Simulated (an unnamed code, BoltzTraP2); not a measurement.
**Band extrema and thermoelectric coefficients of Li3SeF (invented, antiperovskite type)**

Aim: where do the bands of Li3SeF (invented, antiperovskite type) have their extrema, how heavy are electrons and holes, and what Seebeck coefficient follows?

Method: DFT PBEsol, scalar-relativistic, plane waves, PAW, in the unnamed code.

Most raw output is cut from this account.

### 1. Starting point

It takes space group Pm-3m (No. 221, cubic). The conventional cell has a = 5.480 Å, b = 5.480 Å, c = 5.480 Å, α = 90.00°, β = 90.00°, γ = 90.00°. Nearest to F lie 12 Li at 3.87 Å. Se has 6 Li at 2.74 Å nearest. Li has 2 Se at 2.74 Å nearest. Farther neighbours and most contacts between anions are not listed.

Structure file:

```cif
data_structure
_symmetry_space_group_name_H-M 'P 1'
_symmetry_Int_Tables_number 1
_cell_length_a 5.4800
_cell_length_b 5.4800
_cell_length_c 5.4800
_cell_angle_alpha 90.000
_cell_angle_beta 90.000
_cell_angle_gamma 90.000
_cell_volume 164.57
loop_
_atom_site_label
_atom_site_type_symbol
_atom_site_fract_x
_atom_site_fract_y
_atom_site_fract_z
_atom_site_occupancy
F1 F 0.00000 0.00000 0.00000 1
Se2 Se 0.50000 0.50000 0.50000 1
Li3 Li 0.50000 0.50000 0.00000 1
Li4 Li 0.50000 0.00000 0.50000 1
Li5 Li 0.00000 0.50000 0.50000 1
```

### 2. A first look on a coarse mesh

A coarse mesh with broad smearing shows cheaply whether there is a gap and how far the cell is from rest. The later settings follow from it.

File input.yaml:

```yaml
crystal:
  lattice:
    - [5.48, 0.0, 0.0]
    - [0.0, 5.48, 0.0]
    - [0.0, 0.0, 5.48]
  atoms:
    - { symbol: F, position: [0.0, 0.0, 0.0] }
    - { symbol: Se, position: [0.5, 0.5, 0.5] }
    - { symbol: Li, position: [0.5, 0.5, 0.0] }
    - { symbol: Li, position: [0.5, 0.0, 0.5] }
    - { symbol: Li, position: [0.0, 0.5, 0.5] }
kpoints:
  mp_grid: { grid: [4, 4, 4] }
hamiltonian:
  xc: pbesol
scf:
  occupations: { method: gaussian, width: 0.1 }
output:
  forces: true
  stress: true
  eigenvalues: true
```

Command:

```console
$ dft run input.yaml --threads 4 --pin off --max-ram 9216MiB --backend cpu --events-out ev --progress --plain --runs-dir out
```

The job ended after 0.35 s (4 threads of AMD EPYC 9R45, shared host; peak memory 0.46 GiB; 1 s of CPU time).

A gap read on the k-mesh alone can miss the band edges.

Numbers from this step:

- free energy: -6836.1711 eV
- pressure: -4.586 GPa
- energy per atom: -1367.2342 eV
- volume per atom: 32.91 Å³
- VBM k: 0, 0, 0
- CBM k: 0, 0, 0
- gap on the ground-state mesh: 2.144 eV
- direct gap on the ground-state mesh: 2.144 eV

The cell starts stretched (-4.6 GPa), and the mesh shows a gap of 2.14 eV.

### 3. Relaxation

Gaps and masses hang on the geometry, which is therefore relaxed at this level first.

input.yaml, the sections that differ from step 2:

```yaml
kpoints:
  mp_grid: { grid: [6, 6, 6] }
scf:
  occupations: { method: gaussian, width: 0.02 }
relax:
  adjacent_minimum: "off"
  f_tol: 0.005
  max_steps: 80
  cell: { stress_tol: 0.05 }
# crystal, hamiltonian, output: as in step 2
```

Elapsed: 3.7 s, on 4 threads; peak memory 0.56 GiB; 12 s of CPU time.

The steps of the relaxation:

| step | energy less that of the first step (eV) | largest force component (eV/Å) | pressure (GPa) | volume (Å³) |
| --- | --- | --- | --- | --- |
| 1 | 0.0000 | 0.0000 | -4.59 | 164.57 |
| 2 | -0.6393 | 0.0000 | -4.08 | 141.65 |
| 3 | -1.1082 | 0.0000 | -2.76 | 120.97 |
| 4 | -1.2947 | 0.0000 | 0.21 | 102.41 |
| 5 | -1.2944 | 0.0000 | -0.05 | 103.52 |
| 6 | -1.2946 | 0.0000 | 0.00 | 103.31 |
| 7* | -1.2881 | 0.0000 | -0.13 | 103.31 |
| 8 | -1.2888 | 0.0000 | 0.01 | 102.75 |
| 9* | -1.2883 | 0.0000 | 0.00 | 102.75 |

Relaxation steps marked * repeat the geometry before them on a plane-wave basis chosen anew for their cell, so energy and pressure can jump there.

The run keeps the 48 symmetry operations that it works with, so distortions that break them were not tested.

| cell as run | before | after | change |
| --- | --- | --- | --- |
| a (Å) | 5.480 | 4.684 | -14.5 % |
| b (Å) | 5.480 | 4.684 | -14.5 % |
| c (Å) | 5.480 | 4.684 | -14.5 % |
| volume (Å³/atom) | 32.91 | 20.55 | -37.6 % |

Final coordinates:

```xyz
5
Lattice="4.6837 0.0000 0.0000 0.0000 4.6837 0.0000 0.0000 0.0000 4.6837" Properties=species:S:1:pos:R:3 pbc="T T T"
F     0.0000    0.0000    0.0000
Se    2.3419    2.3419    2.3419
Li    2.3419    2.3419    0.0000
Li    2.3419    0.0000    2.3419
Li    0.0000    2.3419    2.3419
```

This step gave:

```yaml
free_energy: -6837.4595 eV
pressure: 0.001161 GPa
energy_per_atom: -1367.4919 eV
volume_per_atom: 20.55 Å³
vbm_k: 0, -0.5, -0.5
gap_on_the_ground_state_mesh: 3.401 eV
direct_gap_on_the_ground_state_mesh: 3.527 eV
```

The relaxation ends with a pressure of 0.00 GPa.

### 4. Relaxation

This relaxation starts from the cell in which the run before ended, with a plane-wave basis chosen for that cell.

Changes to input.yaml since step 3:

```diff
@@ -2,5 +2,5 @@
   lattice:
-    - [5.48, 0.0, 0.0]
-    - [0.0, 5.48, 0.0]
-    - [0.0, 0.0, 5.48]
+    - [4.6837001709, 0.0, 0.0]
+    - [0.0, 4.6837001709, 0.0]
+    - [0.0, 0.0, 4.6837001709]
   atoms:
@@ -21,2 +21,6 @@
   eigenvalues: true
+  write_density: true
+  write_potential: true
+  elf: true
+  volumetric_format: npy
 relax:
```

Elapsed: 0.68 s, on 4 threads; peak memory 0.49 GiB; 2.1 s of CPU time.

Little changed from the start: no atom moved by 0.005 Å and no cell edge by 0.1 %.

### 5. Tighter thresholds

The runs that follow take small differences, which need a base closer to rest than an ordinary relaxation gives.

Changes to input.yaml since step 4:

```diff
@@ -16,3 +16,3 @@
 scf:
-  occupations: { method: gaussian, width: 0.02 }
+  occupations: { method: fixed }
 output:
@@ -27,4 +27,4 @@
   adjacent_minimum: "off"
-  f_tol: 0.005
-  max_steps: 80
-  cell: { stress_tol: 0.05 }
+  f_tol: 0.001
+  max_steps: 60
+  cell: { stress_tol: 0.01 }
```

The job ended after 0.7 s (4 threads; peak memory 0.49 GiB; 2.2 s of CPU time).

Little changed from the start: no atom moved by 0.005 Å and no cell edge by 0.1 %.

This step gave:

```yaml
pressure: 0.001164 GPa
```

Electrostatic potential energy in the ac plane at fractional y = 0.500, with atoms of Se and Li within 0.2 Å of it. With pseudopotentials it is smooth inside the atoms' cores, unlike the true potential.

Values in eV, 14 rows by 14 columns, each cell a mean:
```
  5   5   5   3   0 -10 -24 -28 -19  -4   2   4   5   5
  5   5   5   4   2  -2 -10 -13  -6   0   3   4   5   5
  4   4   4   4   3   2   0  -1   0   2   4   4   4   4
  1   2   3   4   3   0  -3  -5  -2   2   4   4   3   2
 -6  -2   1   3   0 -10 -16 -17 -15  -6   2   2   0  -4
-23 -14  -2   1  -7 -16 -11  -9 -14 -15  -2   0  -6 -19
-30 -23  -6  -1 -11 -15  -6  -4  -9 -17  -5  -1 -13 -28
-28 -19  -4   0 -10 -16  -8  -6 -11 -16  -3   0 -10 -24
-13  -7   0   2  -3 -14 -16 -15 -16 -10   0   2  -2 -10
 -1   1   3   3   2  -3 -10 -11  -7   0   3   3   2   0
  3   3   4   4   3   2   0  -1   1   3   4   4   4   3
  5   5   5   4   3   0  -4  -6  -2   1   3   4   5   5
  5   5   5   3   1  -7 -19 -23 -14  -2   2   4   5   5
  5   5   5   3  -1 -13 -28 -30 -23  -6   1   4   5   5
```
Columns run along a (4.7 Å; values clipped at the 3rd and 97th percentile), rows up along c (4.7 Å). Atoms in or near the plane, at fractional coordinates: Se at (0.50, 0.50), Li at (0.50, 0.00), Li at (0.00, 0.50).

ELF in the ac plane at fractional y = 0.500, with atoms of Se and Li within 0.2 Å of it. It is the smooth field of the valence electrons, not physical close to the nuclei.

Values in units of 1e-1, 14 rows by 14 columns, each cell a mean:
```
0.1 0.1 0.2 0.2 0.1 2.0 7.7 8.8 5.6 0.6 0.2 0.2 0.1 0.1
0.1 0.2 0.6 1.5 1.6 0.9 1.5 2.1 1.1 1.1 1.8 1.1 0.4 0.1
0.1 0.4 1.9 4.4 5.7 5.3 4.5 4.2 4.8 5.6 5.4 3.3 1.1 0.2
0.1 0.5 3.2 6.5 7.6 8.0 8.2 8.2 8.1 7.9 7.3 5.4 1.8 0.2
1.2 0.4 2.5 7.2 8.0 8.0 7.8 7.7 7.9 8.1 7.9 5.6 1.1 0.6
8.0 3.1 1.6 7.1 8.1 7.5 5.5 4.5 6.5 7.9 8.1 4.8 1.1 5.6
9.9 6.1 1.4 6.9 8.1 6.7 2.8 1.3 4.5 7.7 8.2 4.2 2.1 8.8
9.5 4.7 1.4 7.0 8.1 7.2 4.1 2.8 5.5 7.8 8.2 4.5 1.5 7.7
3.7 1.0 2.1 7.3 8.1 7.9 7.2 6.7 7.5 8.0 8.0 5.3 0.9 2.0
0.1 0.4 3.1 7.0 7.9 8.1 8.1 8.1 8.1 8.0 7.6 5.7 1.6 0.1
0.1 0.5 2.6 5.5 7.0 7.3 7.0 6.9 7.1 7.2 6.5 4.4 1.5 0.2
0.1 0.3 1.0 2.6 3.1 2.1 1.4 1.4 1.6 2.5 3.2 1.9 0.6 0.2
0.1 0.1 0.3 0.5 0.4 1.0 4.7 6.1 3.1 0.4 0.5 0.4 0.2 0.1
0.1 0.1 0.1 0.1 0.1 3.7 9.5 9.9 8.0 1.2 0.1 0.1 0.1 0.1
```
Columns run along a (4.7 Å), rows up along c (4.7 Å). Atoms in or near the plane, at fractional coordinates: Se at (0.50, 0.50), Li at (0.50, 0.00), Li at (0.00, 0.50).

Valence density in the ac plane at fractional y = 0.500, with atoms of Se and Li within 0.2 Å of it. It is the smooth field of the valence electrons, not physical close to the nuclei.

Ten steps, logarithmic in the rise over the least value, from '_' (0 e/Å³) to '@' (35 e/Å³), each cell a mean:
```
__________..==++--__________
____________..::..__________
______________..____________
__________..........________
________..::------::..______
==::__..::==**##++--..__..--
**==....::++%%@@##--....::++
++--__..::==##%%**--..__..==
::______..::==++==::..____..
________....::::::..________
____________......__________
______________..____________
____________--==::__________
__________::++**==__________
```
Columns run along a (4.7 Å), rows up along c (4.7 Å). Atoms in or near the plane, at fractional coordinates: Se at (0.50, 0.50), Li at (0.50, 0.00), Li at (0.00, 0.50).

### 6. Band mesh and path

Transport needs the bands over the whole zone. They are solved at fixed density on 10×10×10 points, with empty bands.

input.yaml, the sections that differ from step 5:

```yaml
kpoints:
  mp_grid: { grid: [6, 6, 6] }
  band_path:
    path:
      - [[0.0, 0.0, 0.0], [0.0, 0.5, 0.0], [0.5, 0.5, 0.0], [0.0, 0.0, 0.0], [0.5, 0.5, 0.5], [0.0, 0.5, 0.0]]
      - [[0.5, 0.5, 0.5], [0.5, 0.5, 0.0]]
    npoints: 8
scf:
  occupations: { method: gaussian, width: 0.01 }
  n_extra_bands: 11
output:
  eigenvalues: true
  boltztrap: { nscf_kmesh: [10, 10, 10] }
checkpoint:
  read: start.run
  write: ck
  compress: false
  write_wavefunctions: false
  write_every: 100000
# crystal, hamiltonian: as in step 5
# relax: removed
```

Elapsed: 0.81 s, on 4 threads; peak memory 0.46 GiB.

The electronic bands at the labelled points (eV, zero at the Fermi level of the run; v1 is the highest filled band, c1 the lowest empty one):

| point | v4 | v3 | v2 | v1 | c1 | c2 | c3 | c4 |
| --- | --- | --- | --- | --- | --- | --- | --- | --- |
| Γ | -3.08 | -1.83 | -1.83 | -1.83 | 1.70 | 5.30 | 5.30 | 7.59 |
| halfway | -2.96 | -2.02 | -1.90 | -1.90 | 2.51 | 5.11 | 5.51 | 6.12 |
| X | -2.81 | -2.19 | -2.00 | -2.00 | 3.84 | 4.42 | 5.37 | 5.37 |
| halfway | -2.75 | -1.98 | -1.90 | -1.87 | 2.98 | 4.37 | 5.35 | 5.40 |
| M | -2.67 | -1.96 | -1.70 | -1.70 | 2.13 | 5.33 | 5.33 | 5.40 |
| halfway | -2.86 | -2.07 | -1.93 | -1.78 | 2.91 | 4.32 | 5.35 | 6.12 |
| Γ | -3.08 | -1.83 | -1.83 | -1.83 | 1.70 | 5.30 | 5.30 | 7.59 |
| halfway | -2.95 | -1.94 | -1.90 | -1.90 | 3.15 | 4.24 | 4.24 | 5.31 |
| R | -2.61 | -2.22 | -2.22 | -2.22 | 3.06 | 3.06 | 3.06 | 7.77 |
| halfway | -2.71 | -2.10 | -1.88 | -1.81 | 3.07 | 3.63 | 4.20 | 5.59 |
| X | -2.81 | -2.19 | -2.00 | -2.00 | 3.84 | 4.42 | 5.37 | 5.37 |
| jump to R | -2.61 | -2.22 | -2.22 | -2.22 | 3.06 | 3.06 | 3.06 | 7.77 |
| halfway | -2.64 | -2.10 | -1.88 | -1.88 | 2.56 | 3.71 | 3.71 | 6.19 |
| M | -2.67 | -1.96 | -1.70 | -1.70 | 2.13 | 5.33 | 5.33 | 5.40 |

On this path the gap is indirect, 3.40 eV, with the valence top at M and the conduction bottom at Γ. The least direct gap is 3.53 eV.

### 7. Effective masses

Central differences along 13 directions give the curvature at each extremum. Two step lengths are used, which the caption names.

input.yaml, the sections that differ from step 6:

```yaml
kpoints:
  mp_grid: { grid: [6, 6, 6] }
output:
  eigenvalues: true
  eigenstates:
    kpoints:
      - [0.0, 0.0, 0.0]
      - [0.005963472, 0.0, 0.0]
      - [0.0, 0.005963472, 0.0]
      - [0.0, 0.0, 0.005963472]
      - [0.004216812, 0.004216812, 0.0]
      - [0.004216812, -0.004216812, 0.0]
      - [0.004216812, 0.0, 0.004216812]
      - [0.004216812, 0.0, -0.004216812]
      [... 151 more points cut here ...]
# crystal, hamiltonian, scf, checkpoint: as in step 6
```

Elapsed: 1.1 s, on 4 threads; peak memory 0.53 GiB.

This step gave:

```
gap                             : 3.401 eV
least direct gap at the extrema : 3.527 eV
```

Principal masses from central differences at 0.008 and 0.03 1/Å; none where several bands meet, where no mass tensor could be fitted or where the gap at the point is too small for a parabola. Band extrema:

| band | point | k1 | k2 | k3 | valleys in the zone | degeneracy | E - E_VBM (eV) | direct gap there (eV) | m1 (m_e) | m2 (m_e) | m3 (m_e) | DOS mass of one valley (m_e) | conductivity mass (m_e) | non-parabolicity (1/eV) |
| --- | --- | --- | --- | --- | --- | --- | --- | --- | --- | --- | --- | --- | --- | --- |
| conduction | Γ | 0 | 0 | 0 | 1 | 1 | 3.401 | 3.527 | 0.468 | 0.468 | 0.468 | 0.468 | 0.468 | - |
| conduction | M | 0 | -0.5 | -0.5 | 3 | 1 | 3.834 | 3.834 | 0.461 | 0.461 | 0.843 | 0.564 | 0.543 | - |
| valence | M | 0 | -0.5 | -0.5 | 3 | 2 | 0 | 3.834 | - | - | - | - | - | - |

Cartesian directions of the cell. Directional masses, by row:

| band | point | branch from the edge | offset from the edge (eV) | m along 100 (m_e) | m along 010 (m_e) | m along 001 (m_e) | m along 110 (m_e) | m along 101 (m_e) | m along 011 (m_e) | m along 111 (m_e) |
| --- | --- | --- | --- | --- | --- | --- | --- | --- | --- | --- |
| conduction | Γ | 1 | 0 | 0.468 | 0.468 | 0.468 | 0.468 | 0.468 | 0.468 | 0.468 |
| conduction | M | 1 | 0 | 0.844 | 0.461 | 0.461 | 0.596 | 0.596 | 0.461 | 0.543 |
| valence | M | 1 | 0 | 2.34 | 1.97 | 1.97 | 2.17 | 2.17 | 7.44 | 4.32 |
| valence | M | 2 | 0 | 2.34 | 1.79 | 1.79 | 2.06 | 2.06 | 1.09 | 1.32 |

The band alignment (eV, zero at the valence-band maximum):

|  | energy (eV) |
| --- | --- |
| conduction Γ | 3.40 |
| conduction M | 3.83 |
| valence M | 0.00 |
| valence M | 0.00 |

The refined gap is 3.401 eV, within a few meV of the value on the ground-state mesh.

(Continued in part 2 of 2.)

[Launcher and loader lines and one remark on files are left out of these logs.]

[Logs are printed without paths, hosts, clocks, repeated set-up lines and the standing remarks that a program may print on its own settings, such as how far it seeks lower states.]

[Hosts, paths, dates, database ids (printed as entryN), source tags and the programs' standing remarks are cut or masked in the printed files.]
